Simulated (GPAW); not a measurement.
# Near-edge structure at the B K edge of Fe2B (I4/mcm), part 2 of 3

What does one-electron theory with a core hole give for the B K edge of Fe2B (I4/mcm)?

GPAW 26.7.0; X-ray absorption from dipole matrix elements to empty bands, plane-wave PAW LDA.

So far. Step 2 (The field without a hole): The mesh shows no gap, so the system is treated as a metal and the core electron is put at the Fermi level (neutral cell). Step 3 (Spectrum without a core hole, B atom 5): Main maxima below 24 eV (height): 3.0 eV (0.97), 5.9 eV (1.62), 8.0 eV (1.23), 10.9 eV (2.15) and 20.1 eV (0.84). A K edge sees empty p states on the absorber.

The database entry behind the starting cell differs from later determinations by our own check (0.1 to 0.3 % short, probably kX units), so it need not match the best structure at ambient conditions.

### 5. Spectrum with XCH, B atom 5

The holes are 5.1 Å apart. In GPAW the data set carries the hole's charge, so charge=0 means a charged cell and charge=-1 a neutral one. The excited electron is kept in the cell, where it fills the lowest empty states and screens the hole. After the field has converged, empty bands are computed with the density fixed and the dipole matrix elements are summed.

File xas.py:

```python
import numpy as np
from ase import Atoms
from ase.parallel import parprint, paropen
from gpaw import GPAW, PW, FermiDirac, Mixer, MixerDif, setup_paths
from gpaw.test import gen
setup_paths.insert(0, '.')
gen('B', name='fch1s', xcname='LDA', corehole=(1, 0, 1), write_xml=True)
from gpaw.mpi import world
world.barrier()

atoms = Atoms('Fe12B6',
    cell=[[0, 5.099, 0],
     [5.099, 0, 0],
     [-2.5495, -2.5495, -6.36]],
    scaled_positions=[[0.00033333, 0.16633333, 0.66666667],
     [0.667, 0.833, 0],
     [0.33366667, 0.49966667, 0.33333333],
     [0.16633333, 0.66633333, 0.66666667],
     [0.833, 0.333, 0],
     [0.49966667, 0.99966667, 0.33333333],
     [0.333, 0.167, 0],
     [0.99966667, 0.83366667, 0.33333333],
     [0.66633333, 0.50033333, 0.66666667],
     [0.167, 0.667, 0],
     [0.83366667, 0.33366667, 0.33333333],
     [0.50033333, 0.00033333, 0.66666667],
     [0.91666667, 0.91666667, 0.83333333],
     [0.58333333, 0.58333333, 0.16666667],
     [0.25, 0.25, 0.5],
     [0.75, 0.75, 0.5],
     [0.41666667, 0.41666667, 0.83333333],
     [0.08333333, 0.08333333, 0.16666667]],
    magmoms=[4.0, 4.0, 4.0, 4.0, 4.0, 4.0, 4.0, 4.0, 4.0, 4.0, 4.0, 4.0, 0.0, 0.0, 0.0, 0.0, 0.0, 0.0],
    pbc=True)
atoms.calc = calc = GPAW(legacy_gpaw=True, mode=PW(430, force_complex_dtype=True), xc='LDA', setups={12: 'fch1s'},
    kpts={'size': (4, 4, 4), 'gamma': True}, occupations=FermiDirac(0.1),
    charge=-1, mixer=MixerDif(0.05, 8, 50), maxiter=150,
    convergence={'density': 0.0001, 'eigenstates': 1e-6}, txt='scf.txt')
energy = atoms.get_potential_energy() + calc.get_reference_energy()
ef = calc.get_fermi_level()
out = dict(energy=energy, fermi=ef, forces=atoms.get_forces().tolist(), magmoms=atoms.get_magnetic_moments().tolist())
parprint(f'all-electron energy {energy:.4f} eV, Fermi level {ef:.4f} eV')
ev = np.array([[calc.get_eigenvalues(k, s) for k in range(len(calc.get_ibz_k_points()))] for s in range(calc.get_number_of_spins())])
out['homo'], out['lumo'], out['counts'] = ev[ev < ef].max(), ev[ev > ef].min(), sorted(set((ev < ef).sum((0, 2)).tolist()))
out['filled'] = (ev[:, 0] < ef).sum(1).tolist()

from ase.units import Ha
from gpaw.xas import dipole_matrix_elements
nb = int(calc.get_number_of_electrons() / 2) + 161
top, nb = nb, nb + 8 + nb // 12
nscf = calc.fixed_density(kpts={'size': (4, 4, 4), 'gamma': True}, nbands=nb,
    convergence={'bands': top, 'eigenstates': 5e-3}, maxiter=60, txt='nscf.txt')
cell = atoms.cell.array
ops = [cell.T @ U.T @ np.linalg.inv(cell.T) for U in nscf.wfs.kd.symmetry.op_scc]
E = np.arange(-6, 34, 0.1)
fwhm = np.interp(E, [4, 25], [0.9, 3.5])
Y, X, zero, highest = 0, 0, 1e9, 1e9
for spin in range(nscf.get_number_of_spins()):
    wfs = nscf.wfs
    mine = wfs.bd.get_slice()  # this rank's bands
    A = dipole_matrix_elements(wfs.setups[12])
    eps = np.zeros((wfs.kd.nibzkpts, nb))
    d = np.zeros((3, A.shape[1], wfs.kd.nibzkpts, nb), complex)
    for kpt in wfs.kpt_u:
        if kpt.s == spin and 12 in kpt.P_ani:
            eps[kpt.k, mine] = kpt.eps_n * Ha
            d[:, :, kpt.k, mine] = (kpt.weight * wfs.nspins / 2) ** 0.5 * np.inner(A, kpt.P_ani[12])
    world.sum(eps)
    world.sum(d)
    T = np.einsum('amkn,bmkn->abkn', d, d.conj()).real
    T = sum(np.einsum('ai,ijkn,bj->abkn', R, T, R) for R in ops) / len(ops)
    empty = eps > ef
    zero, highest = min(zero, eps[empty].min()), min(highest, eps[:, top - 1].min())
    lines = [(eps, T, empty)] if spin == 0 else lines + [(eps, T, empty)]
for eps, T, empty in lines:
    f = np.einsum('aakn->akn', T).reshape(3, -1)
    x = eps.ravel() - zero
    w = np.interp(x, E, fwhm) / 2.35482
    g = np.exp(-0.5 * ((E[:, None] - x) / w) ** 2) / (w * (2 * np.pi) ** 0.5)
    Y = Y + (f * empty.ravel()) @ g.T
    X = X + (f * ~empty.ravel()) @ g.T
out.update(E=E.round(2).tolist(), xas=Y.tolist(), xes=X.tolist(), zero=zero, valid=highest - zero, nk=len(eps), nb=nb)
for i in range(0, len(E), 10):
    parprint(f'{E[i]:7.2f}', *(f'{v:10.3e}' for v in Y[:, i]))
import json
with paropen('out.json', 'w') as f:
    json.dump(out, f)
```

Run with:

```
$ OMP_NUM_THREADS=1 mpirun -n 4 gpaw python xas.py
```

Numbers of over 12 decimals in the logs are rounded to 6 here.

Output:

```text
Input parameters:
  charge: -1
  convergence: {density: 0.0001,
                eigenstates: 1e-06}
  kpts: {gamma: True,
         size: (4, 4, 4)}
  maxiter: 150
  mixer: {backend: pulay,
          beta: 0.05,
          method: difference,
          nmaxold: 8,
          weight: 50}
  mode: {ecut: 430.0,
         force_complex_dtype: True,
         name: pw}
  occupations: {fixmagmom: False,
                name: fermi-dirac,
                width: 0.1}
  setups: {12: fch1s}

Initialize ...

[... PAW data sets ...]

Reference energy: -418466.104244  # eV

Spin-polarized calculation.
Initial magnetic moment: 48.000000

[... convergence settings ...]
Symmetries present (total): 4
  [... symmetry matrices ...]

64 k-points: 4 x 4 x 4 Monkhorst-Pack grid + [1/8,1/8,1/8]
14 k-points in the irreducible part of the Brillouin zone
       k-points in crystal coordinates                weights
   0:     0.00000000    0.00000000    0.00000000          1/64
   1:     0.00000000    0.00000000    0.25000000          2/64
   2:     0.00000000    0.00000000    0.50000000          1/64
   3:     0.25000000    0.00000000    0.00000000          8/64
   4:     0.25000000    0.00000000    0.50000000          8/64
   5:     0.25000000    0.25000000   -0.25000000          4/64
   6:     0.25000000    0.25000000    0.25000000          4/64
   7:     0.25000000    0.25000000    0.50000000          8/64
   8:     0.50000000    0.00000000    0.25000000          4/64
   9:     0.50000000    0.00000000    0.50000000          4/64
          ...
  13:     0.50000000    0.50000000    0.50000000          2/64

Wave functions: Plane wave expansion
  Cutoff energy: 430.000 eV
  Number of coefficients (min, max): 3338, 3389
  Pulay-stress correction: 0.000000 eV/Ang^3 (de/decut=0.000000)
  Using FFTW library
  Wavefunction extrapolation:
    Improved wavefunction reuse through dual PAW basis

Occupation numbers: Fermi-Dirac:
  width: 0.1000  # eV

Eigensolver
   Davidson(niter=2)

Densities:
  Coarse grid: 35*35*35 grid
  Fine grid: 70*70*70 grid
  Total Charge: 0.000000

Density mixing:
  Method: difference
  Backend: pulay
  Linear mixing parameter: 0.05
  old densities: 8
  Width of damping distribution: 1.1
  Damping of long wavelength oscillations: 50

[... Hamiltonian set-up ...]
Number of atoms: 18
Number of atomic orbitals: 132
Number of bands in calculation: 102
Number of valence electrons: 115
Bands to converge: occupied

... initialized

Initializing position-dependent things.

Density initialized from atomic densities
Creating initial wave functions:
  102 bands from LCAO basis set

                   Fe   Fe
               Fe
                    BFeFe
            B   Fe
                 Fe B  Fe

            B  Fe
         Fe         B
         Fe B   Fe

Atomic positions and initial magnetic moments

Positions:
   0 Fe    -0.851533   -1.697967   -4.240000    ( 0.0000,  0.0000,  4.0000)
   1 Fe     4.247467    3.401033    0.000000    ( 0.0000,  0.0000,  4.0000)
   2 Fe     1.697967    0.851533   -2.120000    ( 0.0000,  0.0000,  4.0000)
   3 Fe     1.697967   -0.851533   -4.240000    ( 0.0000,  0.0000,  4.0000)
   4 Fe     1.697967    4.247467    0.000000    ( 0.0000,  0.0000,  4.0000)
   5 Fe     4.247467    1.697967   -2.120000    ( 0.0000,  0.0000,  4.0000)
   6 Fe     0.851533    1.697967    0.000000    ( 0.0000,  0.0000,  4.0000)
[...]
15 B      2.549500    2.549500   -3.180000    ( 0.0000,  0.0000,  0.0000)
  16 B      0.000000    0.000000   -5.300000    ( 0.0000,  0.0000,  0.0000)
  17 B     -0.000000   -0.000000   -1.060000    ( 0.0000,  0.0000,  0.0000)

Unit cell:
           periodic     x           y           z      points  spacing
  1. axis:    yes    0.000000    5.099000    0.000000    35     0.1352
  2. axis:    yes    5.099000    0.000000    0.000000    35     0.1352
[...]
13 B  ( 0.000000,  0.000000, -0.040322)
  14 B  ( 0.000000,  0.000000, -0.040322)
  15 B  ( 0.000000,  0.000000, -0.038307)
  16 B  ( 0.000000,  0.000000, -0.040684)
  17 B  ( 0.000000,  0.000000, -0.038306)

Energy contributions relative to reference atoms: (reference = -418466.104244)

Kinetic:        +73.741375
Potential:      -67.828747
External:        +0.000000
XC:            -198.711767
Entropy (-ST):   -0.540363
Local:           +1.866742
SIC:             +0.000000
--------------------------
Free energy:   -191.472761
Extrapolated:  -191.202579

Spin contamination: 2.430359 electrons
Showing only first 2 kpts
                      Up                     Down
 Kpt  Band  Eigenvalues  Occupancy  Eigenvalues  Occupancy
  0    55      9.94905    0.99992     11.33252    0.01161
  0    56      9.99219    0.99987     11.64788    0.00050
  0    57      9.99220    0.99987     11.64788    0.00050
  0    58     10.44473    0.98827     12.04928    0.00001

  1    55      9.74789    0.99999     11.48514    0.00255
  1    56      9.90830    0.99994     11.54399    0.00142
  1    57      9.93471    0.99993     11.55349    0.00129
  1    58     10.13055    0.99949     11.77476    0.00014

Fermi level: 10.88812

No gap
No difference between direct/indirect transitions

Forces in eV/Ang:
  0 Fe   -0.27713   -0.14600   -0.15309
  1 Fe    0.14593    0.27719    0.15314
  2 Fe    0.05246   -0.05245   -0.00010
  3 Fe    0.14600   -0.27713   -0.15309
  4 Fe   -0.27719    0.14593    0.15314
  5 Fe    0.05245    0.05246   -0.00010
  6 Fe   -0.14593   -0.27719    0.15314
[...]
15 B     0.00000    0.00000    0.37077
 16 B     0.00000   -0.00000    0.00028
 17 B     0.00000    0.00000   -0.37084
Scalar-relativistic atomic LDA calculation for B (Boron, Z=5)
Core hole in 1s state (1s occupation: 1.0)
300 radial gridpoints.
|------------------------------------------------|
|------------------------------------------------|
[... the atom generator's iteration count ...]

Energy contributions:
-------------------------
Kinetic:      +16.693400
XC:            -2.260601
Potential:    -31.255183
-------------------------
Total:        -16.822384

state      eigenvalue         ekin         rmax
-----------------------------------------------
1s^1.0 :    -8.526766    11.791826        0.204
2s^2.0 :    -0.864526     1.675176        1.279
2p^1.0 :    -0.653666     1.551222        1.105
-----------------------------------------------
(units: Bohr and Hartree)

Generating PAW setup
Kinetic energy of the core from tauc = 11.795725
Cutoffs:
rc(s)=1.200
rc(p)=1.200
rc(d)=1.200
rc(vbar)=1.080
rc(comp)=1.200
rc(nct)=1.200

Kinetic energy of the core states: 11.791826
Charge: 1.0
Core electrons: 1.0
Valence electrons: 3.0
Pseudo-core charge: 0.037612
Shape function alpha=6.944
Pseudo-electron charge 3.041132
state    eigenvalue         norm
--------------------------------
2s(2) :    -0.864526     1.030522
*s    :     0.135474
2p(1) :    -0.653666     0.942475
*p    :     0.346334
*d    :     0.000000
--------------------------------

Diagonalizing with gridspacing h=0.050

state   all-electron     PAW
-------------------------------
2s:      -0.864526    -0.865247
2p:      -0.653666    -0.654690
*d:                   -0.075592
*f:                   -0.015154
-------------------------------
<dir> UserWarning: Initial realspace grid (25,25,35) inconsistent with symmetries.
  warnings.warn(
<dir> UserWarning: Using symmetrized grid: (35,35,35).

  warnings.warn('Using symmetrized grid: ({},{},{}).\n'.format(*N_c))
<dir> UserWarning: Initial realspace grid (25,25,35) inconsistent with symmetries.
  warnings.warn(
<dir> UserWarning: Using symmetrized grid: (35,35,35).

  warnings.warn('Using symmetrized grid: ({},{},{}).\n'.format(*N_c))
<dir> UserWarning: Initial realspace grid (25,25,35) inconsistent with symmetries.
  warnings.warn(
<dir> UserWarning: Using symmetrized grid: (35,35,35).

  warnings.warn('Using symmetrized grid: ({},{},{}).\n'.format(*N_c))
<dir> UserWarning: Initial realspace grid (25,25,35) inconsistent with symmetries.
  warnings.warn(
<dir> UserWarning: Using symmetrized grid: (35,35,35).

  warnings.warn('Using symmetrized grid: ({},{},{}).\n'.format(*N_c))
all-electron energy -418657.3068 eV, Fermi level 10.8881 eV
  -6.00  2.989e-59  2.989e-59  2.182e-59
  -5.00  8.392e-43  8.392e-43  6.916e-43
  -4.00  2.636e-29  2.636e-29  2.500e-29
  -3.00  9.456e-19  9.456e-19  1.061e-18
  -2.00  4.033e-11  4.033e-11  5.526e-11
  -1.00  2.303e-06  2.303e-06  3.848e-06
  -0.00  3.225e-04  3.225e-04  4.970e-04
[...]
31.00  6.296e-04  6.296e-04  5.644e-04
  32.00  5.645e-04  5.645e-04  5.286e-04
  33.00  4.840e-04  4.840e-04  4.917e-04
[key lines of the parts left out:]
Converged after 28 iterations.
Dipole moment: (0.667642, 0.667642, 0.057008) |e|*Ang
```

Run time: 5.5 min. Hardware: 4 MPI ranks of Intel Xeon Platinum 8375C at 2.90GHz (Ice Lake), shared host; peak memory 0.98 GiB.

The B K spectrum, B atom 5, excited-electron core hole (neutral cell) (energy from the lowest empty level; intensity scaled to a mean of 1 over the first 20 eV; polarised curves are means over the symmetry-equivalent atoms):

```tsv
E (eV)	isotropic	ε ⊥ c	ε ∥ c
-2.00	0.00	0.00	0.00
-1.25	0.00	0.00	0.00
-0.50	0.06	0.05	0.09
0.25	0.59	0.53	0.70
1.00	1.01	1.02	0.99
1.75	1.34	1.28	1.47
2.50	1.64	1.60	1.72
3.25	1.36	1.27	1.54
4.00	1.46	1.44	1.50
4.75	2.16	1.86	2.77
5.50	1.84	1.64	2.23
6.25	1.28	0.99	1.87
7.00	1.16	0.64	2.20
7.75	0.91	0.64	1.44
8.50	1.09	0.81	1.64
9.25	1.32	1.19	1.58
10.00	1.43	1.58	1.12
10.75	1.35	1.57	0.91
11.50	0.88	1.09	0.46
12.25	0.50	0.68	0.14
13.00	0.44	0.61	0.09
13.75	0.47	0.65	0.12
14.50	0.45	0.60	0.16
15.25	0.41	0.52	0.20
16.00	0.44	0.54	0.24
16.75	0.54	0.67	0.29
17.50	0.66	0.81	0.35
18.25	0.71	0.85	0.44
19.00	0.69	0.78	0.52
19.75	0.64	0.68	0.56
20.50	0.56	0.57	0.54
21.25	0.47	0.47	0.49
22.00	0.41	0.39	0.45
22.75	0.39	0.35	0.45
23.50	0.41	0.36	0.50
24.25	0.47	0.40	0.59
25.00	0.54	0.46	0.68
25.75	0.60	0.53	0.74
26.50	0.63	0.58	0.74
27.25	0.64	0.61	0.71
28.00	0.64	0.63	0.66
28.75	0.63	0.63	0.61
29.50	0.62	0.63	0.58
30.25	0.61	0.63	0.56
31.00	0.59	0.61	0.54
31.75	0.55	0.56	0.52
```

Main maxima below 24 eV (height): 2.7 eV (1.68), 5.0 eV (2.23), 10.3 eV (1.44) and 18.4 eV (0.71). 

The total-energy difference is 185.51 eV.

### 6. Cell without a hole, the energy reference

The cell and mesh change for the next run, so it gets a reference energy of its own.

File scf.py:

```python
import numpy as np
from ase import Atoms
from ase.parallel import parprint, paropen
from gpaw import GPAW, PW, FermiDirac, Mixer, MixerDif, setup_paths
from gpaw.test import gen
setup_paths.insert(0, '.')
gen('B', name='nch1s', xcname='LDA', corehole=(1, 0, 0), write_xml=True)
from gpaw.mpi import world
world.barrier()

atoms = Atoms('Fe4B2',
    cell=[[-2.5495, 2.5495, 2.12],
     [2.5495, -2.5495, 2.12],
     [2.5495, 2.5495, -2.12]],
    scaled_positions=[[0.667, 0.833, 0.5],
     [0.833, 0.333, 0.166],
     [0.333, 0.167, 0.5],
     [0.167, 0.667, 0.834],
     [0.25, 0.25, 0],
     [0.75, 0.75, 0]],
    magmoms=[4.0, 4.0, 4.0, 4.0, 0.0, 0.0],
    pbc=True)
atoms.calc = calc = GPAW(legacy_gpaw=True, mode=PW(430, force_complex_dtype=True), xc='LDA', setups={4: 'nch1s'},
    kpts={'size': (5, 5, 5), 'gamma': True}, occupations=FermiDirac(0.1),
    charge=0, mixer=MixerDif(0.05, 8, 50), maxiter=150,
    convergence={'density': 0.0001, 'eigenstates': 1e-6}, txt='scf.txt')
energy = atoms.get_potential_energy() + calc.get_reference_energy()
ef = calc.get_fermi_level()
out = dict(energy=energy, fermi=ef, forces=atoms.get_forces().tolist(), magmoms=atoms.get_magnetic_moments().tolist())
parprint(f'all-electron energy {energy:.4f} eV, Fermi level {ef:.4f} eV')
ev = np.array([[calc.get_eigenvalues(k, s) for k in range(len(calc.get_ibz_k_points()))] for s in range(calc.get_number_of_spins())])
out['homo'], out['lumo'], out['counts'] = ev[ev < ef].max(), ev[ev > ef].min(), sorted(set((ev < ef).sum((0, 2)).tolist()))
out['filled'] = (ev[:, 0] < ef).sum(1).tolist()
import json
with paropen('out.json', 'w') as f:
    json.dump(out, f)
```

Run with:

```
$ OMP_NUM_THREADS=1 mpirun -n 4 gpaw python scf.py
```

Output:

```text
Input parameters:
  convergence: {density: 0.0001,
                eigenstates: 1e-06}
  kpts: {gamma: True,
         size: (5, 5, 5)}
  maxiter: 150
  mixer: {backend: pulay,
          beta: 0.05,
          method: difference,
          nmaxold: 8,
          weight: 50}
  mode: {ecut: 430.0,
         force_complex_dtype: True,
         name: pw}
  occupations: {fixmagmom: False,
                name: fermi-dirac,
[...]
2s(2) :    -0.344821     1.005361
*s    :     0.655179
2p(1) :    -0.136481     0.982498
*p    :     0.863519
*d    :     0.000000
--------------------------------

Diagonalizing with gridspacing h=0.050

state   all-electron     PAW
-------------------------------
2s:      -0.344821    -0.345234
2p:      -0.136481    -0.136840
*d:                    0.041809
*f:                    0.072211
-------------------------------
all-electron energy -139614.2714 eV, Fermi level 10.7881 eV
[key lines of the parts left out:]
Converged after 30 iterations.
Dipole moment: (-0.000000, 0.000000, -0.000000) |e|*Ang
Free energy:    -57.376469
Fermi level: 10.78809
```

The job ended after 29 s (4 MPI ranks; peak memory 0.26 GiB; 1.9 min of CPU time).

[end of part 2 of 3]

[Banner, clock and machine lines of the logs are left out without a mark of their own.]

[Logs are printed without paths, hosts, clocks, repeated set-up lines and the standing remarks that a program may print on its own settings, such as how far it seeks lower states.]

[Hosts, paths, dates, database ids (printed as entryN), source tags and the programs' standing remarks are cut or masked in the printed files.]

[Lists of maxima count a maximum above −3 eV only where it reaches 4 % of the highest in the window and stands out from its surroundings by 2 % of it (1.5 % where it reaches 55 %); shoulders and weaker maxima are passed over, and of the rest the first, up to two pre-edge ones and the few strongest are named.]
